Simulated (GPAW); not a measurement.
# Settings that the conductance of a W chain with an O atom bridging one bond needs, part 4 of 4

Wanted: a convergence study of zero-bias transport through a W chain with an O atom bridging one bond, with run times.

GPAW 26.7.0; GPAW LCAO, PAW setups; Landauer transmission from Green's functions with principal layers (ASE), zero bias.

So far, conductance (G₀): step 2 (base settings) 4.74; step 13 (width of the vacuum box) 4.76; step 14 (width of the vacuum box, box 6 Å) 4.72; step 15 (varying the width of the vacuum box, box 7.5 × 7.5 Å) 4.73; step 16 (width of the vacuum box, box 11 × 11 Å) 4.74.

## 19. Varying the k-points along the lead: lead_nz = 2

The lead's own mesh along the current sets its density and potential; where the lead is aligned to the junction's end layer, a rigid shift drops out.

This step: GPAW LCAO, PAW setups; Landauer transmission from Green's functions with principal layers (ASE), zero bias (GPAW 26.7.0).

Contents of run.py:

```python
import json
import numpy as np
from ase import Atoms
from ase.transport.calculators import TransportCalculator
from gpaw import GPAW, FermiDirac
from gpaw.lcao.tools import get_lcao_hamiltonian
from scipy.linalg import eigh

# The junction with lead layers at both ends, along the third cell vector
device = Atoms(
    ['W', 'W', 'W', 'W', 'W', 'W', 'W', 'O', 'W', 'W', 'W', 'W', 'W', 'W', 'W'],
    positions=[
        [4.50000, 4.50000, 1.12500],
        [4.50000, 4.50000, 3.37500],
        [4.50000, 4.50000, 5.62500],
        [4.50000, 4.50000, 7.87500],
        [4.50000, 4.50000, 10.12500],
        [4.50000, 4.50000, 12.37500],
        [4.50000, 4.50000, 14.62500],
        [5.58709, 4.50000, 15.85000],
        [4.50000, 4.50000, 17.07500],
        [4.50000, 4.50000, 19.32500],
        [4.50000, 4.50000, 21.57500],
        [4.50000, 4.50000, 23.82500],
        [4.50000, 4.50000, 26.07500],
        [4.50000, 4.50000, 28.32500],
        [4.50000, 4.50000, 30.57500]],
    cell=[[9.0, 0.0, 0.0], [0.0, 9.0, 0.0], [0.0, 0.0, 31.7]],
    pbc=True)

# One principal layer of the lead: the first 5 atoms of the device
lead = Atoms(
    ['W', 'W', 'W', 'W', 'W'],
    positions=[
        [4.50000, 4.50000, 1.12500],
        [4.50000, 4.50000, 3.37500],
        [4.50000, 4.50000, 5.62500],
        [4.50000, 4.50000, 7.87500],
        [4.50000, 4.50000, 10.12500]],
    cell=[[9.0, 0.0, 0.0], [0.0, 9.0, 0.0], [0.0, 0.0, 11.25]],
    pbc=True)

settings = dict(mode='lcao', basis='dzp', xc='PBE', h=0.18,
                occupations=FermiDirac(0.1), maxiter=250,
                mixer=dict(beta=0.1, nmaxold=8, weight=100.0),
                convergence=dict(density=0.0001))
energies = np.arange(-2, 2 + 1e-9, 0.05)
eta = 0.0001
n1, n2 = 1, 1
# k and -k transmit alike, so half of the mesh across the current serves
mesh = [(i, j) for i in range(n1) for j in range(n2) if (i, j) <= (-i % n1, -j % n2)]
weights = np.array([1 if (i, j) == (-i % n1, -j % n2) else 2 for i, j in mesh]) / (n1 * n2)

# [... helper functions left out ...]
fermi_lead = ground_state(lead, (1, 1, 2), 'lead.txt')
fermi_device = ground_state(device, (1, 1, 3), 'device.txt')
# [... loop over the mesh left out, but for ...]
        # Shift the lead onto the potential of the device's first layer
        shift = ((H[:, 0, 0] - H0[:, 0, 0]) / S0[0, 0]).real.mean()
# [...]
kT = 8.617333e-5 * 77
bias = [0.1, 0.2, 0.5, 1.0, 1.5, 2.0]
# [... integrals and printing left out ...]
```

The run is started by

```bash
OMP_NUM_THREADS=1 OPENBLAS_NUM_THREADS=2 python run.py
```

The program printed:

```text
basis functions: device 419, principal layer 145
Fermi level: lead -2.6532 eV, device -2.6408 eV; lead shifted by -0.0324 eV
largest coupling past the next layer 7.88e-06 eV, largest misfit of the first layer 0.085 eV
  E-E_F (eV)   T (one spin)  [channel counts left out]
    -2.000    1.6838e+00
    -1.950    1.7224e+00
    -1.900    1.7657e+00
    -1.850    1.8148e+00
    -1.800    1.8693e+00
    -1.750    1.9276e+00
    -1.700    1.9901e+00
    -1.650    2.0492e+00
    -1.600    2.1087e+00
    -1.550    2.1660e+00
    -1.500    2.2208e+00
    -1.450    2.2731e+00
    -1.400    2.3236e+00
    -1.350    2.3727e+00
    -1.300    2.4213e+00
    -1.250    2.4696e+00
[...]
1.650    2.2125e+00
     1.700    1.2557e+00
     1.750    9.9520e-01
     1.800    9.6936e-01
     1.850    5.7028e-01
     1.900    4.1429e-01
     1.950    3.4569e-01
     2.000    3.2400e-01
conductance at 77 K: 4.7284 G0 a cell; thermopower -0.131 uV/K
current from the zero-bias T(E) at 0.1 V: 36.619 uA
current from the zero-bias T(E) at 0.2 V: 73.157 uA
current from the zero-bias T(E) at 0.5 V: 181.92 uA
current from the zero-bias T(E) at 1.0 V: 358.8 uA
current from the zero-bias T(E) at 1.5 V: 520.32 uA
current from the zero-bias T(E) at 2.0 V: 660.42 uA
```

Elapsed: 3.7 min, on 2 threads of Intel Xeon Platinum 8559C (Emerald Rapids), shared host; peak memory 1.9 GiB.

Numbers from this step:

- conductance: 4.728 G₀
- largest misfit of the first principal layer: 0.08487 eV
- shift that aligns the lead: -0.03244 eV
- transmission at the Fermi level (one spin): 4.729

One spin. Table of transmission, zone mean by energy, zero at the Fermi level:

```csv
energy (eV),"transmission, zone mean"
-2.000,1.68
-1.800,1.87
-1.600,2.11
-1.400,2.32
-1.200,2.52
-1.000,2.73
-0.800,3.05
-0.600,4.09
-0.400,4.45
-0.200,4.62
0.000,4.73
0.050,4.74
0.200,4.72
0.400,4.68
0.600,4.57
0.800,4.38
1.000,4.20
1.200,3.85
1.400,3.40
1.600,2.47
1.800,0.969
2.000,0.324
```

Not self-consistent under bias; the bias window is split evenly. Table of current through one cell, from the zero-bias transmission by bias:

```csv
bias (V),"current through one cell, from the zero-bias transmission (mA)"
0.100,0.0366
0.200,0.0732
0.500,0.182
1.000,0.359
1.500,0.520
2.000,0.660
```

The conductance, 4.73 G₀, lies 0.3 % below that of the base run.

## 20. K-points along the lead: lead_nz = 4

run.py: that of step 19 with these lines changed.

```diff
@@ -54,3 +54,3 @@
 # [... helper functions left out ...]
-fermi_lead = ground_state(lead, (1, 1, 2), 'lead.txt')
+fermi_lead = ground_state(lead, (1, 1, 4), 'lead.txt')
 fermi_device = ground_state(device, (1, 1, 3), 'device.txt')
```

The program printed:

```text
basis functions: device 419, principal layer 145
Fermi level: lead -2.6540 eV, device -2.6408 eV; lead shifted by 0.0269 eV
largest coupling past the next layer 7.88e-06 eV, largest misfit of the first layer 0.041 eV
  E-E_F (eV)   T (one spin)  [channel counts left out]
    -2.000    1.8641e+00
    -1.950    1.8387e+00
    -1.900    1.8314e+00
    -1.850    1.8456e+00
    -1.800    1.8789e+00
    -1.750    1.9266e+00
    -1.700    1.9833e+00
    -1.650    2.0430e+00
    -1.600    2.1021e+00
    -1.550    2.1575e+00
    -1.500    2.2082e+00
    -1.450    2.2545e+00
    -1.400    2.2976e+00
    -1.350    2.3388e+00
    -1.300    2.3798e+00
    -1.250    2.4217e+00
[...]
1.650    2.2681e+00
     1.700    1.7139e+00
     1.750    1.1070e+00
     1.800    8.5968e-01
     1.850    6.4769e-01
     1.900    4.1423e-01
     1.950    3.3168e-01
     2.000    3.0955e-01
conductance at 77 K: 4.7187 G0 a cell; thermopower -0.04933 uV/K
current from the zero-bias T(E) at 0.1 V: 36.556 uA
current from the zero-bias T(E) at 0.2 V: 73.087 uA
current from the zero-bias T(E) at 0.5 V: 182.16 uA
current from the zero-bias T(E) at 1.0 V: 359.29 uA
current from the zero-bias T(E) at 1.5 V: 522.09 uA
current from the zero-bias T(E) at 2.0 V: 661.79 uA
```

The job ended after 4.2 min (2 threads; peak memory 1.9 GiB).

Numbers from this step:

```
conductance                                 : 4.719 G₀
largest misfit of the first principal layer : 0.04090 eV
shift that aligns the lead                  : 0.02687 eV
transmission at the Fermi level (one spin)  : 4.719
```

One spin. Table of transmission, zone mean by energy, zero at the Fermi level:

```csv
energy (eV),"transmission, zone mean"
-2.00,1.86
-1.85,1.85
-1.70,1.98
-1.60,2.10
-1.45,2.25
-1.30,2.38
-1.15,2.51
-1.05,2.62
-0.90,2.84
-0.75,3.13
-0.60,3.96
-0.50,4.29
-0.35,4.50
-0.20,4.65
-0.05,4.71
0.00,4.72
0.05,4.72
0.15,4.73
0.20,4.72
0.35,4.69
0.50,4.63
0.60,4.58
0.75,4.46
0.90,4.29
1.05,4.07
1.15,3.92
1.30,3.64
1.45,3.22
1.60,2.62
1.70,1.71
1.85,0.648
2.00,0.310
```

Not self-consistent under bias; the bias window is split evenly. Table of current through one cell, from the zero-bias transmission by bias:

```csv
bias (V),"current through one cell, from the zero-bias transmission (mA)"
0.100,0.0366
0.200,0.0731
0.500,0.182
1.000,0.359
1.500,0.522
2.000,0.662
```

The conductance, 4.72 G₀, lies 0.5 % below that of the base run.

## 21. K-points along the lead: lead_nz = 8

run.py: that of step 20 with these lines changed.

```diff
@@ -54,3 +54,3 @@
 # [... helper functions left out ...]
-fermi_lead = ground_state(lead, (1, 1, 4), 'lead.txt')
+fermi_lead = ground_state(lead, (1, 1, 8), 'lead.txt')
 fermi_device = ground_state(device, (1, 1, 3), 'device.txt')
```

The program printed:

```text
basis functions: device 419, principal layer 145
Fermi level: lead -2.6598 eV, device -2.6408 eV; lead shifted by 0.0302 eV
largest coupling past the next layer 7.88e-06 eV, largest misfit of the first layer 0.053 eV
  E-E_F (eV)   T (one spin)  [channel counts left out]
    -2.000    1.7366e+00
    -1.950    1.7787e+00
    -1.900    1.8169e+00
[...]
1.950    3.3415e-01
     2.000    3.1128e-01
conductance at 77 K: 4.7199 G0 a cell; thermopower -0.04605 uV/K
current from the zero-bias T(E) at 0.1 V: 36.567 uA
current from the zero-bias T(E) at 0.2 V: 73.117 uA
current from the zero-bias T(E) at 0.5 V: 182.27 uA
current from the zero-bias T(E) at 1.0 V: 359.43 uA
current from the zero-bias T(E) at 1.5 V: 523.61 uA
current from the zero-bias T(E) at 2.0 V: 663.54 uA
```

Elapsed: 4.1 min, on 2 threads; peak memory 1.9 GiB.

One spin. Table of transmission, zone mean by energy, zero at the Fermi level:

```csv
energy (eV),"transmission, zone mean"
-2.00,1.74
-1.85,1.86
-1.70,2.00
-1.60,2.10
-1.45,2.26
-1.30,2.40
-1.15,2.54
-1.05,2.65
-0.90,2.85
-0.75,3.13
-0.60,3.94
-0.50,4.31
-0.35,4.49
-0.20,4.65
-0.05,4.71
0.00,4.72
0.05,4.73
0.15,4.73
0.20,4.73
0.35,4.70
0.50,4.63
0.60,4.58
0.75,4.47
0.90,4.29
1.05,4.06
1.15,3.91
1.30,3.65
1.45,3.21
1.60,2.63
1.70,1.70
1.85,0.637
2.00,0.311
```

The conductance, 4.72 G₀, lies 0.5 % below that of the base run.

## 22. K-points along the lead: lead_nz = 30

run.py: that of step 21 with these lines changed.

```diff
@@ -54,3 +54,3 @@
 # [... helper functions left out ...]
-fermi_lead = ground_state(lead, (1, 1, 8), 'lead.txt')
+fermi_lead = ground_state(lead, (1, 1, 30), 'lead.txt')
 fermi_device = ground_state(device, (1, 1, 3), 'device.txt')
```

The program printed:

```text
basis functions: device 419, principal layer 145
Fermi level: lead -2.6636 eV, device -2.6408 eV; lead shifted by 0.0096 eV
largest coupling past the next layer 7.88e-06 eV, largest misfit of the first layer 0.036 eV
  E-E_F (eV)   T (one spin)  [channel counts left out]
    -2.000    1.5801e+00
    -1.950    1.6912e+00
    -1.900    1.8013e+00
[...]
1.950    3.3265e-01
     2.000    3.1042e-01
conductance at 77 K: 4.7049 G0 a cell; thermopower -0.03835 uV/K
current from the zero-bias T(E) at 0.1 V: 36.45 uA
current from the zero-bias T(E) at 0.2 V: 72.879 uA
current from the zero-bias T(E) at 0.5 V: 181.75 uA
current from the zero-bias T(E) at 1.0 V: 359 uA
current from the zero-bias T(E) at 1.5 V: 519.97 uA
current from the zero-bias T(E) at 2.0 V: 642.25 uA
```

The job ended after 5.1 min (2 threads; peak memory 1.9 GiB).

The conductance, 4.70 G₀, lies 0.8 % below that of the base run.

## 23. Convergence in the k-points along the lead

The runs and the base run on one axis.

This step: convergence of the conductance (GPAW 26.7.0).

Table of conductance by k-points along the lead:

```csv
k-points along the lead,conductance (G₀)
2.0,4.73
4.0,4.72
8.0,4.72
10.0,4.74
30.0,4.70
```

## 24. What came out

* conductance at the base settings: 4.74 G₀
* range over the periods in a principal layer (3 to 6): 4.71 to 4.85 G₀
* range over the grid spacing (0.14 to 0.3 Å): 4.74 to 4.86 G₀
* range over the width of the vacuum box (5 to 13 Å): 4.72 to 4.76 G₀
* range over the k-points along the lead (2 to 30): 4.70 to 4.74 G₀

**Reading.** At the base settings the conductance, averaged at 77 K, is 4.74 G₀. In the periods in a principal layer, no value tried moves the conductance by 3 %. In the grid spacing, no value tried moves the conductance by 3 %. In the width of the vacuum box, no value tried moves the conductance by 3 %. In the k-points along the lead, no value tried moves the conductance by 3 %. T is read at the junction's Fermi level after the lead is aligned to it, so the test of the lead's mesh is blind to a shift of the lead's own level, and the junction's own mesh wasn't varied. Over the ranges tried, the periods in a principal layer moves it most, counted as a ratio. The geometry was built from estimated bond lengths and not relaxed, so the numbers describe this model structure. The run had no spin polarisation, so a magnetic state, which chains and small molecules with open shells often have, wasn't tested. Spin-orbit coupling is left out, which matters for the heavy atoms here. An evenly spaced straight chain is an idealisation: free chains tend to dimerise, zigzag or, where a band edge lies near the Fermi level, turn magnetic. The currents use the zero-bias T(E) throughout, which holds only while the bias is small against the distance to the nearest feature.

[Logs are printed without paths, hosts, clocks, repeated set-up lines and the standing remarks that a program may print on its own settings, such as how far it seeks lower states.]

[Hosts, paths, dates, database ids (printed as entryN), source tags and the programs' standing remarks are cut or masked in the printed files.]
